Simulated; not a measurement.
Rows from a G0W0 calculation on AlGaN2 (heterobilayer) (G0W0 on PBEsol, plane waves, PAW; PAW set soft_1; 6×6×1 mesh, 157 empty bands, screening to 41 eV, PAW set soft_1 files), in eV. Spin-orbit coupling is left out.

```
row      Σx     Σc     Vxc     Z
  A   -7.86  -2.85  -11.61  0.81
  B   -5.13  -3.45   -9.62  0.80
  C  -20.68   3.21  -16.81  0.75
  D  -25.21   3.36  -21.21  0.77
  E   -4.94  -3.65   -9.75  0.78
  F   -6.86  -2.85  -10.77  0.81
```

Q: Which rows are filled states and which are empty ones, and how can one tell?

Filled: C and D. Empty: A, B, E and F. The sign of Σc tells: for a filled state bare exchange, which holds its interaction with itself, lies below Vxc (Σx − Vxc is -3.9 eV or lower here) and screening gives part back as a positive Σc. For an empty state Σx lies above Vxc (+3.8 eV or more) and the Coulomb hole leaves Σc negative.

Cost of the run (G0W0, PBEsol, AlGaN2, 4 atoms, k-mesh 6×6×1, cutoff 420 eV, 157 empty bands, screening cutoff 41 eV, contour deformation): 17 s of wall time on 8 threads of Arm Neoverse V1, shared host.

[Paths, hosts, dates, memory and timing lines, banners, echoed tables and standing remarks are left out of the program output.]

[Logs are printed without paths, hosts, clocks, repeated set-up lines and the standing remarks that a program may print on its own settings, such as how far it seeks lower states.]

[Runs of the session that timed out or met a known fault of the program may be left out.]

[Cells called generated may have been cut or substituted from an entry of the Crystallography Open Database or the Materials Project.]

[Hosts, paths, dates, database ids (printed as entryN), source tags and the programs' standing remarks are cut or masked in the printed files.]
